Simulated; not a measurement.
# K on Pb(100): change of the work function, part 3 of 5

Wanted: Δφ(θ) for K/Pb(100), starting from the bridge site.

Plane-wave DFT, PBE, built-in PAW.

So far, work function, upper face (eV): step 2 (the clean slab) 3.74; step 3 (17 atoms, coverage 0.25 ML, cell 2x2) 1.47.

## 4. The covered slab, coverage 0.5 ML

System of this step: KPb8 (K/Pb(100)). The cell holds 18 atoms: 16 Pb and 2 K. Cell: a = 7.000 Å, b = 7.000 Å, c = 28.766 Å, α = 90.0°, β = 90.0°, γ = 90.0°. Vacuum lies along c.

Another coverage, to see how the dipoles act on each other as their distance changes.

input.yaml reads:

```yaml
crystal:
  lattice:
    - [7.0003571338, 0.0, 0.0]
    - [0.0, 7.0003571338, 0.0]
    - [0.0, 0.0, 28.7658128275]
  atoms:
    - { symbol: Pb, position: [0.25, 0.25, 0.3128713954] }
    - { symbol: Pb, position: [0.0, 0.0, 0.3989110291] }
    - { symbol: Pb, position: [0.25, 0.25, 0.4931363229] }
    - { symbol: Pb, position: [0.0, 0.0, 0.5752044899] }
    - { symbol: Pb, position: [0.25, 0.75, 0.3128713954] }
    - { symbol: Pb, position: [0.0, 0.5, 0.3989110291] }
    - { symbol: Pb, position: [0.25, 0.75, 0.4931363229] }
    - { symbol: Pb, position: [0.0, 0.5, 0.5752044899] }
    - { symbol: Pb, position: [0.75, 0.25, 0.3128713954] }
    - { symbol: Pb, position: [0.5, 0.0, 0.3989110291] }
    - { symbol: Pb, position: [0.75, 0.25, 0.4931363229] }
    - { symbol: Pb, position: [0.5, 0.0, 0.5752044899] }
    - { symbol: Pb, position: [0.75, 0.75, 0.3128713954] }
    - { symbol: Pb, position: [0.5, 0.5, 0.3989110291] }
    - { symbol: Pb, position: [0.75, 0.75, 0.4931363229] }
    - { symbol: Pb, position: [0.5, 0.5, 0.5752044899] }
    - { symbol: K, position: [0.25, 0.0, 0.6871286046] }
    - { symbol: K, position: [0.75, 0.5, 0.6871286046] }
kpoints:
  mp_grid: { grid: [5, 5, 1] }
hamiltonian:
  xc: pbe
scf:
  occupations: { method: fermi_dirac, width: 0.1 }
  convergence: { dr2_threshold: 1.0e-08 }
efield:
  axis: 3
  dipole_correction: true
  ramp_position: 0.97
  ramp_width: 0.06
relax:
  f_tol: 0.02
  max_steps: 60
  constraints: [{ sites: [0, 1, 4, 5, 8, 9, 12, 13] }]
output:
  bader: true
  dos: { projected: true, e_range: [-8, 4] }
  write_potential: true
  write_density: true
  volumetric_format: npy
```

Run with:

```sh
dft run input.yaml --threads 4 --pin off --max-ram 12288MiB --backend cpu --events-out ev --progress --plain --runs-dir out
```

Numbers of over 12 decimals in the logs are rounded to 6 here.

The log of the run:

```text
[...]
Crystal: 18 atoms, lattice volume = 1409.669 Å³
Basis set: ecut = 420 eV, 27541 PW (Γ), exchange–correlation on 96×96×400 points (8 copies of the dense FFT grid, shifted against one another)
Bands: 146, of which v1, the nominal top of the filled ones, is band 121 counted from 1 (120 counted from 0)
Symmetry: 8 space group operations
[...]
k-points: 9 of 25
[...]
SCF iter   1: F=—  HF=-193577.001559 eV  |F-HF|=—  |Δ(HF+E_count)|=         —  Δρ=1.08e-3  dr2=6.89e-1  ethr=1.77e-3  p=0.437 e·Å  D=5.61e-2 V/Å  ΔV_dip=-1.61 eV  dr2_dipole=4.69e-1  V_vac-E_F(+/−)=2.06/3.67 eV  ⟨swp⟩=10.3  Hψ=5893  notcnv=0
[...]
SCF iter  10: F=-193576.970121 eV  HF=-193576.970121 eV  |F-HF|=1.98e-9  |Δ(HF+E_count)|=   3.42e-8  Δρ=3.92e-7  dr2=5.62e-9  ethr=4.13e-12  p=0.365 e·Å  D=4.68e-2 V/Å  ΔV_dip=-1.35 eV  dr2_dipole=1.23e-12  V_vac-E_F(+/−)=2.43/3.78 eV  ⟨swp⟩=12.4  Hψ=9181  notcnv=0
SCF 1 converged in 10 iterations: F = -193576.970121 eV  dr2 = 5.62e-9
[...]
relax step   1: F+E_penalty+E_count = -193576.97012140 eV  Δ(F+E_penalty+E_count) = +0.000e0 eV  max|allowed force component| = 8.472e-2 eV/Å  Δτ_max = 0.0000 Å  (10 SCF iters, accepted)
[...]
SCF iter   7: F=-193576.977120 eV  HF=-193576.977120 eV  |F-HF|=1.89e-9  |Δ(HF+E_count)|=   6.87e-9  Δρ=3.05e-7  dr2=3.15e-9  ethr=4.13e-12  p=0.366 e·Å  D=4.70e-2 V/Å  ΔV_dip=-1.35 eV  dr2_dipole=6.47e-10  V_vac-E_F(+/−)=2.42/3.78 eV  ⟨swp⟩=12.0  Hψ=9134  notcnv=0
SCF 2 converged in 7 iterations: F = -193576.977120 eV  dr2 = 3.15e-9
relax step   2: F+E_penalty+E_count = -193576.97712009 eV  Δ(F+E_penalty+E_count) = -6.999e-3 eV  max|allowed force component| = 5.648e-2 eV/Å  Δτ_max = 0.0188 Å  (7 SCF iters, accepted)
SCF iter   1: F=—  HF=-193576.986507 eV  |F-HF|=—  |Δ(HF+E_count)|=         —  Δρ=5.58e-4  dr2=7.70e-3  ethr=2.88e-5  p=0.366 e·Å  D=4.70e-2 V/Å  ΔV_dip=-1.35 eV  dr2_dipole=1.78e-3  V_vac-E_F(+/−)=2.42/3.77 eV  ⟨swp⟩=5.8  Hψ=3898  notcnv=0  defer=7
[...]
SCF iter   8: F=-193576.986196 eV  HF=-193576.986196 eV  |F-HF|=2.42e-9  |Δ(HF+E_count)|=   1.85e-8  Δρ=4.99e-7  dr2=9.26e-9  ethr=4.13e-12  p=0.370 e·Å  D=4.75e-2 V/Å  ΔV_dip=-1.37 eV  dr2_dipole=9.33e-11  V_vac-E_F(+/−)=2.40/3.77 eV  ⟨swp⟩=12.3  Hψ=9064  notcnv=0
SCF 3 converged in 8 iterations: F = -193576.986196 eV  dr2 = 9.26e-9
relax step   3: F+E_penalty+E_count = -193576.98619576 eV  Δ(F+E_penalty+E_count) = -9.076e-3 eV  max|allowed force component| = 3.050e-2 eV/Å  Δτ_max = 0.0600 Å  (8 SCF iters, accepted)
SCF iter   1: F=—  HF=-193576.987277 eV  |F-HF|=—  |Δ(HF+E_count)|=         —  Δρ=1.30e-4  dr2=1.26e-3  ethr=1.48e-6  p=0.370 e·Å  D=4.75e-2 V/Å  ΔV_dip=-1.37 eV  dr2_dipole=5.88e-5  V_vac-E_F(+/−)=2.41/3.77 eV  ⟨swp⟩=4.2  Hψ=3261  notcnv=0  defer=7
[...]
SCF iter   7: F=-193576.987057 eV  HF=-193576.987057 eV  |F-HF|=1.02e-9  |Δ(HF+E_count)|=   4.69e-9  Δρ=2.49e-7  dr2=2.78e-9  ethr=4.13e-12  p=0.372 e·Å  D=4.78e-2 V/Å  ΔV_dip=-1.37 eV  dr2_dipole=6.74e-10  V_vac-E_F(+/−)=2.40/3.77 eV  ⟨swp⟩=11.4  Hψ=8894  notcnv=0
SCF 4 converged in 7 iterations: F = -193576.987057 eV  dr2 = 2.78e-9
relax step   4: F+E_penalty+E_count = -193576.98705673 eV  Δ(F+E_penalty+E_count) = -8.610e-4 eV  max|allowed force component| = 1.270e-2 eV/Å  Δτ_max = 0.0135 Å  (7 SCF iters, accepted)
[...]
SCF converged after 7 iterations
Free energy (F): -193576.987057 eV
[...]
Internal energy: -193576.635021 eV  (E = F + TS)
E sigma→0 (E₀):  -193576.811039 eV
Entropy (-TS):   -0.352035 eV (-19.558 meV/atom)
Fermi energy:    2.291042 eV
Dipole field:    D = 0.047793 V/Å  (p = 0.372320 e·Å, saw-weighted, corrected)
Work function:   Φ+ = 2.3954 eV   Φ− = 3.7703 eV
[...]
--- Forces (eV/Å), atoms counted from 1 ---
  atom   1  Pb     0.00000000     0.01573690     0.21053272
  atom   2  Pb    -0.01362999     0.00000000    -0.20961867
  atom   3  Pb     0.00000000     0.00998458     0.01030884
  atom   4  Pb     0.00104373     0.00000000    -0.00487691
  atom   5  Pb     0.00000000    -0.01573690     0.21053272
  atom   6  Pb     0.01362999     0.00000000    -0.20961867
  atom   7  Pb     0.00000000    -0.00998458     0.01030884
  atom   8  Pb    -0.00104373     0.00000000    -0.00487691
  atom   9  Pb     0.00000000    -0.01573690     0.21053272
  atom  10  Pb     0.01362999     0.00000000    -0.20961867
  atom  11  Pb     0.00000000    -0.00998458     0.01030884
  atom  12  Pb    -0.00104373     0.00000000    -0.00487691
  atom  13  Pb     0.00000000     0.01573690     0.21053272
  atom  14  Pb    -0.01362999     0.00000000    -0.20961867
  atom  15  Pb     0.00000000     0.00998458     0.01030884
  atom  16  Pb     0.00104373     0.00000000    -0.00487691
  atom  17  K     -0.00000000     0.00000000    -0.01269653
  atom  18  K     -0.00000000     0.00000000    -0.01269653
  max |Σ_I F_I| component: 9.14e-6 eV/Å
--- Band table (eV; the first three rows and the last of 9) ---
  k-point 0: bands = [... 117 lower, 1.1055, 2.0107, 2.0371, 2.1059, 3.0095, 3.0133, 3.0430, 3.1079, ... 21 higher]
  k-point 1: bands = [... 117 lower, 1.1490, 1.9111, 1.9435, 2.1493, 2.3005, 2.8386, 2.9540, 3.0847, ... 21 higher]
  k-point 2: bands = [... 117 lower, 1.3822, 1.7494, 2.2951, 2.6668, 2.7362, 2.8120, 2.9310, 2.9560, ... 21 higher]
  k-point 8: bands = [... 117 lower, 1.6768, 1.9282, 1.9563, 2.0715, 2.1789, 2.4668, 2.4955, 2.8528, ... 21 higher]
--- Relaxed structure (4 steps of the walk, 4 accepted, 0 SCFs on fresh bases) ---
  F+E_penalty+E_count = -193576.98705673 eV   max|allowed force component| = 1.270e-2 eV/Å
  atoms:
    - { symbol: Pb, position: [0.250000, 0.250000, 0.3128713954] }
    - { symbol: Pb, position: [0.0, 0.0, 0.398911] }
    - { symbol: Pb, position: [0.250000, 0.246013, 0.492676] }
    - { symbol: Pb, position: [-0.010495, 0, 0.575669] }
    - { symbol: Pb, position: [0.250000, 0.750000, 0.3128713954] }
    - { symbol: Pb, position: [0.0, 0.500000, 0.398911] }
    - { symbol: Pb, position: [0.250000, 0.753987, 0.492676] }
    - { symbol: Pb, position: [0.010495, 0.500000, 0.575669] }
    - { symbol: Pb, position: [0.750000, 0.250000, 0.3128713954] }
    - { symbol: Pb, position: [0.500000, 0.0, 0.398911] }
    - { symbol: Pb, position: [0.750000, 0.253987, 0.492676] }
    - { symbol: Pb, position: [0.510495, 0, 0.575669] }
    - { symbol: Pb, position: [0.750000, 0.750000, 0.3128713954] }
    - { symbol: Pb, position: [0.500000, 0.500000, 0.398911] }
    - { symbol: Pb, position: [0.750000, 0.746013, 0.492676] }
    - { symbol: Pb, position: [0.489505, 0.500000, 0.575669] }
    - { symbol: K, position: [0.250000, 0, 0.684456] }
    - { symbol: K, position: [0.750000, 0.500000, 0.684456] }
--- Bader charges: 18 sites ---
  site symbol  charge [e]  shift [e]
     0     Pb      0.0003     0.0000
     1     Pb     -0.0108     0.0000
     2     Pb      0.0394     0.0000
     3     Pb     -0.2540     0.0000
     4     Pb      0.0003     0.0000
     5     Pb     -0.0108     0.0000
     6     Pb      0.0394     0.0000
     7     Pb     -0.2540     0.0000
     8     Pb      0.0003     0.0000
     9     Pb     -0.0108     0.0000
    10     Pb      0.0394     0.0000
    11     Pb     -0.2540     0.0000
    12     Pb      0.0003     0.0000
    13     Pb     -0.0108     0.0000
    14     Pb      0.0394     0.0000
    15     Pb     -0.2540     0.0000
    16      K      0.4503     0.0000
    17      K      0.4503     0.0000
  estimated error of the sums over rays = 2.2e-4 e
```

Elapsed: 4.3 min, on 4 threads of Arm Neoverse V1, shared host; peak memory 4.7 GiB.

Step by step:

| step | energy less that of the first step (eV) | largest force component (eV/Å) |
| --- | --- | --- |
| 1 | 0.0000 | 0.0847 |
| 2 | -0.0070 | 0.0565 |
| 3 | -0.0161 | 0.0305 |
| 4 | -0.0169 | 0.0127 |

The run keeps the 8 symmetry operations that it works with, so distortions that break them were not tested.

The atoms that moved most (Å):

| atom | dx | dy | dz | length |
| --- | --- | --- | --- | --- |
| K18 | 0.000 | 0.000 | -0.077 | 0.077 |
| K17 | 0.000 | 0.000 | -0.077 | 0.077 |
| Pb16 | -0.073 | 0.000 | 0.013 | 0.075 |
| Pb4 | -0.073 | 0.000 | 0.013 | 0.075 |
| Pb8 | 0.073 | 0.000 | 0.013 | 0.075 |
| Pb12 | 0.073 | 0.000 | 0.013 | 0.075 |
| Pb15 | 0.000 | -0.028 | -0.013 | 0.031 |
| Pb3 | 0.000 | -0.028 | -0.013 | 0.031 |

Numbers from this step:

| Item | Value |
| --- | --- |
| energy at zero smearing | -193576.8110 eV |
| work function, upper face | 2.395 eV |
| work function, lower face | 3.770 eV |
| dipole along the normal | 0.3723 e·Å |
| step between the vacuum levels | -1.375 eV |

Running mean over 2.475 Å of the planar mean; the ramp of the sawtooth is left out. Table of electron's electrostatic potential energy less the Fermi level by z:

| z (Å) | electron's electrostatic potential energy less the Fermi level (eV) |
| --- | --- |
| 4 | 3.77 |
| 5 | 3.76 |
| 6 | 3.66 |
| 7 | 2.61 |
| 8 | -2.23 |
| 9 | -5.25 |
| 10 | -5.46 |
| 11 | -5.45 |
| 12 | -4.97 |
| 13 | -4.43 |
| 14 | -5.46 |
| 15 | -5.98 |
| 16 | -5.78 |
| 17 | -4.76 |
| 18 | -1.15 |
| 19 | -0.560 |
| 20 | -1.15 |
| 21 | 0.291 |
| 22 | 1.83 |
| 23 | 2.24 |
| 24 | 2.36 |
| 25 | 2.39 |

The density of states has structure finer than the step of the table below, so its rows give means over 0.5 eV, whole bins alone (the curve runs from -8 to 1.98 eV). Peaks (eV: height): -7.55: 23.9, -7.43: 27.7, -2.23: 25.9, -0.33: 26.0, 0.81: 23.6, 1.41: 22.9, 1.80: 36.0.

Density of states against energy, zero at the Fermi level; means over each step:

| energy (eV) | density of states (states/eV a cell) |
| --- | --- |
| -7.5 | 13.3 |
| -7.0 | 9.72 |
| -6.5 | 1.36 |
| -6.0 | 0 |
| -5.5 | 0 |
| -5.0 | 0 |
| -4.5 | 0 |
| -4.0 | 0 |
| -3.5 | 2.37 |
| -3.0 | 5.46 |
| -2.5 | 11.3 |
| -2.0 | 16.3 |
| -1.5 | 9.73 |
| -1.0 | 12.1 |
| -0.5 | 7.33 |
| 0.0 | 10.6 |
| 0.5 | 11.2 |
| 1.0 | 16.1 |
| 1.5 | 12.4 |

Projected DOS per atom over height of the atomic layer and energy from the Fermi level. Layers: Pb4 Pb4 Pb4 Pb4 K2 from below.

Ten even steps from '0' (0.00 states/eV) to '9' (1.29 states/eV), each cell a mean:
```
45442
54543
95681
43466
42357
42131
64352
44341
66560
57870
13420
12220
00000
00000
00000
00000
00000
00000
00000
33230
57760
75460
```
Columns: height of the atomic layer (Å) from 9 to 19.7 (not evenly spaced); rows upwards: energy from the Fermi level (eV) from -7.96 to 1.95.

The relaxation took 4 steps and lowered the energy by 0.017 eV; the largest force on the free atoms ends at 0.013 eV/Å.

The covered face has 2.40 eV, -1.34 eV against the clean one; the bare back face has moved by +0.04 eV, a measure of how thin the slab is.

## 5. Work function against coverage

This step: plane-wave DFT, PBE, built-in PAW; work function against coverage.

The runs are now put side by side.

This step gave:

```yaml
work_function_of_the_clean_face: 3.740 eV
largest_change_of_the_work_function: -2.267 eV
```

Table of work function of the covered face by coverage:

| coverage (adsorbates/nm²) | work function of the covered face (eV) |
| --- | --- |
| 0.00 | 3.74 |
| 2.04 | 1.47 |
| 4.08 | 2.40 |

The dipole per adsorbate comes from the change of the cell's dipole. Coverage, by row:

| coverage (1/nm²) | coverage (ML) | work function (eV) | change (eV) | dipole per adsorbate, positive end outwards (debye) | mean height of the added atoms over the highest substrate atom (Å) |
| --- | --- | --- | --- | --- | --- |
| 2.041 | 0.25 | 1.473 | -2.267 | 2.969 | 2.752 |
| 4.081 | 0.5 | 2.395 | -1.345 | 0.902 | 3.129 |

## 6. The slab at 0.25 ML, atoms frozen

This step: plane-wave DFT, PBE, built-in PAW.

System of this step: KPb16 (K/Pb(100)). The cell holds 17 atoms: 16 Pb and 1 K. Cell: a = 7.000 Å, b = 7.000 Å, c = 28.766 Å, α = 90.0°, β = 90.0°, γ = 90.0°. Vacuum lies along c.

To see where the charge goes, the covered slab, the bare substrate and the adsorbate layer are each run at the same frozen positions and on the same grid.

input.yaml reads:

```yaml
crystal:
  lattice:
    - [7.0003571338, 0.0, 0.0]
    - [0.0, 7.0003571338, 0.0]
    - [0.0, 0.0, 28.7658128275]
  atoms:
    - { symbol: Pb, position: [0.25, 0.25, 0.3128713954] }
    - { symbol: Pb, position: [0.0, 0.0, 0.3989110291] }
    - { symbol: Pb, position: [0.25, 0.2516395927, 0.494014601] }
    - { symbol: Pb, position: [-0.0122475487, 0.0, 0.5723101184] }
    - { symbol: Pb, position: [0.25, 0.75, 0.3128713954] }
    - { symbol: Pb, position: [0.0, 0.5, 0.3989110291] }
    - { symbol: Pb, position: [0.25, 0.7483604073, 0.494014601] }
    - { symbol: Pb, position: [0.0027591967, 0.5, 0.5781235008] }
    - { symbol: Pb, position: [0.75, 0.25, 0.3128713954] }
    - { symbol: Pb, position: [0.5, 0.0, 0.3989110291] }
    - { symbol: Pb, position: [0.75, 0.2560134884, 0.4923482186] }
    - { symbol: Pb, position: [0.5122475487, 0.0, 0.5723101184] }
    - { symbol: Pb, position: [0.75, 0.75, 0.3128713954] }
    - { symbol: Pb, position: [0.5, 0.5, 0.3989110291] }
    - { symbol: Pb, position: [0.75, 0.7439865116, 0.4923482186] }
    - { symbol: Pb, position: [0.4972408033, 0.5, 0.5781235008] }
    - { symbol: K, position: [0.25, 0.0, 0.6737787551] }
kpoints:
  mp_grid: { grid: [5, 5, 1] }
hamiltonian:
  xc: pbe
scf:
  occupations: { method: fermi_dirac, width: 0.1 }
  convergence: { dr2_threshold: 1.0e-08 }
efield:
  axis: 3
  dipole_correction: true
  ramp_position: 0.97
  ramp_width: 0.06
output:
  write_potential: true
  write_density: true
  volumetric_format: npy
```

The log of the run:

```text
[...]
Crystal: 17 atoms, lattice volume = 1409.669 Å³
Basis set: ecut = 420 eV, 27541 PW (Γ)
Bands: 140, of which v1, the nominal top of the filled ones, is band 117 counted from 1 (116 counted from 0)
Symmetry: 4 space group operations
[...]
k-points: 9 of 25
[...]
SCF iter   1: F=—  HF=-192039.105287 eV  |F-HF|=—  |Δ(HF+E_count)|=         —  Δρ=1.15e-3  dr2=8.47e-1  ethr=1.77e-3  p=0.678 e·Å  D=8.70e-2 V/Å  ΔV_dip=-2.50 eV  dr2_dipole=5.18e-1  V_vac-E_F(+/−)=1.16/3.66 eV  ⟨swp⟩=9.4  Hψ=5425  notcnv=0
[...]
SCF iter  10: F=-192039.073068 eV  HF=-192039.073068 eV  |F-HF|=4.37e-10  |Δ(HF+E_count)|=   3.25e-8  Δρ=2.39e-7  dr2=3.45e-9  ethr=4.29e-12  p=0.613 e·Å  D=7.87e-2 V/Å  ΔV_dip=-2.27 eV  dr2_dipole=1.29e-9  V_vac-E_F(+/−)=1.48/3.74 eV  ⟨swp⟩=10.3  Hψ=4708  notcnv=0
SCF 1 converged in 10 iterations: F = -192039.073068 eV  dr2 = 3.45e-9
[...]
SCF converged after 10 iterations
Free energy (F): -192039.073068 eV
[...]
Internal energy: -192038.806900 eV  (E = F + TS)
E sigma→0 (E₀):  -192038.939984 eV
Entropy (-TS):   -0.266168 eV (-15.657 meV/atom)
Fermi energy:    2.322261 eV
Dipole field:    D = 0.078726 V/Å  (p = 0.613303 e·Å, saw-weighted, corrected)
Work function:   Φ+ = 1.4784 eV   Φ− = 3.7431 eV
[...]
--- Band table (eV; the first three rows and the last of 9) ---
  k-point 0: bands = [... 113 lower, 1.3562, 2.0733, 2.0902, 2.5400, 3.0517, 3.1304, 3.1727, 3.2159, ... 19 higher]
  k-point 1: bands = [... 113 lower, 1.3631, 1.9500, 1.9820, 2.4078, 2.6048, 2.8818, 3.0091, 3.2659, ... 19 higher]
  k-point 2: bands = [... 113 lower, 1.4131, 1.8154, 2.5581, 2.8558, 2.8629, 2.9409, 2.9931, 3.1600, ... 19 higher]
  k-point 8: bands = [... 113 lower, 1.6924, 2.0006, 2.0120, 2.1077, 2.1872, 2.5426, 2.5627, 2.8986, ... 19 higher]
```

Elapsed: 91 s, on 4 threads; peak memory 4.4 GiB; 6 min of CPU time.

This step gave:

| Item | Value |
| --- | --- |
| energy at zero smearing | -192038.9400 eV |
| work function, upper face | 1.478 eV |
| work function, lower face | 3.743 eV |
| dipole along the normal | 0.6133 e·Å |
| step between the vacuum levels | -2.265 eV |

The work function of the upper face is 1.48 eV.

## 7. The substrate of the 0.25 ML cell alone

System of this step: K/Pb(100), substrate alone, atoms held. The cell holds 16 atoms: 16 Pb. Cell: a = 7.000 Å, b = 7.000 Å, c = 28.766 Å, α = 90.0°, β = 90.0°, γ = 90.0°. Vacuum lies along c.

The second part, atoms unmoved.

input.yaml, as its differences from that of step 6:

```diff
@@ -22,3 +22,2 @@
     - { symbol: Pb, position: [0.4972408033, 0.5, 0.5781235008] }
-    - { symbol: K, position: [0.25, 0.0, 0.6737787551] }
 kpoints:
```

The log of the run:

```text
[...]
Crystal: 16 atoms, lattice volume = 1409.669 Å³
Basis set: ecut = 420 eV, 27541 PW (Γ)
Bands: 135, of which v1, the nominal top of the filled ones, is band 112 counted from 1 (111 counted from 0)
Symmetry: 4 space group operations
[...]
k-points: 9 of 25
[...]
SCF iter   1: F=—  HF=-190501.016514 eV  |F-HF|=—  |Δ(HF+E_count)|=         —  Δρ=9.25e-4  dr2=5.10e-2  ethr=1.77e-3  p=-0.010 e·Å  D=-1.27e-3 V/Å  ΔV_dip=0.04 eV  dr2_dipole=1.85e-3  V_vac-E_F(+/−)=3.66/3.62 eV  ⟨swp⟩=10.0  Hψ=5383  notcnv=0  defer=3
[...]
SCF iter   8: F=-190501.017713 eV  HF=-190501.017713 eV  |F-HF|=9.90e-10  |Δ(HF+E_count)|=   1.68e-8  Δρ=3.07e-7  dr2=1.85e-9  ethr=4.46e-12  p=-0.000 e·Å  D=-5.56e-5 V/Å  ΔV_dip=0.00 eV  dr2_dipole=2.80e-11  V_vac-E_F(+/−)=3.83/3.83 eV  ⟨swp⟩=12.6  Hψ=4632  notcnv=0
SCF 1 converged in 8 iterations: F = -190501.017713 eV  dr2 = 1.85e-9
[...]
SCF converged after 8 iterations
Free energy (F): -190501.017713 eV
[...]
Internal energy: -190500.773696 eV  (E = F + TS)
E sigma→0 (E₀):  -190500.895704 eV
Entropy (-TS):   -0.244017 eV (-15.251 meV/atom)
Fermi energy:    1.264438 eV
Dipole field:    D = -0.000058 V/Å  (p = -0.000454 e·Å, saw-weighted, corrected)
Work function:   Φ+ = 3.8342 eV   Φ− = 3.8325 eV
[...]
--- Band table (eV; the first three rows and the last of 9) ---
  k-point 0: bands = [... 108 lower, -0.6841, 0.6750, 1.1198, 1.1263, 2.1563, 2.1598, 2.3499, 2.4293, ... 19 higher]
  k-point 1: bands = [... 108 lower, 0.0987, 0.6498, 0.9993, 1.0023, 1.5739, 2.0020, 2.0566, 2.4318, ... 19 higher]
  k-point 2: bands = [... 108 lower, 0.1967, 0.4497, 0.8890, 1.7047, 1.9431, 1.9525, 2.1163, 2.1597, ... 19 higher]
  k-point 8: bands = [... 108 lower, 0.7372, 0.7430, 1.0957, 1.1202, 1.1640, 1.2145, 1.6496, 1.6568, ... 19 higher]
```

Elapsed: 76 s, on 4 threads; peak memory 4.2 GiB; 5 min of CPU time.

This step gave:

| Item | Value |
| --- | --- |
| energy at zero smearing | -190500.8957 eV |
| work function, upper face | 3.834 eV |
| dipole along the normal | -4.54e-4 e·Å |

The work function of the upper face is 3.83 eV.

[end of part 3 of 5]

[Logs are printed without paths, hosts, clocks, repeated set-up lines and the standing remarks that a program may print on its own settings, such as how far it seeks lower states.]

[Hosts, paths, dates, database ids (printed as entryN), source tags and the programs' standing remarks are cut or masked in the printed files.]

[Maps of the electrostatic potential energy from the program leave out the sawtooth potential of an applied field or a dipole correction, so their vacuum need not be flat; planar profiles and work functions include it.]

[The density of states shown here was stored with 400 of the rows of the run's finer table, so its peaks can read low, often by over a quarter, or be missed, and its means over a window can be off by a tenth or more.]
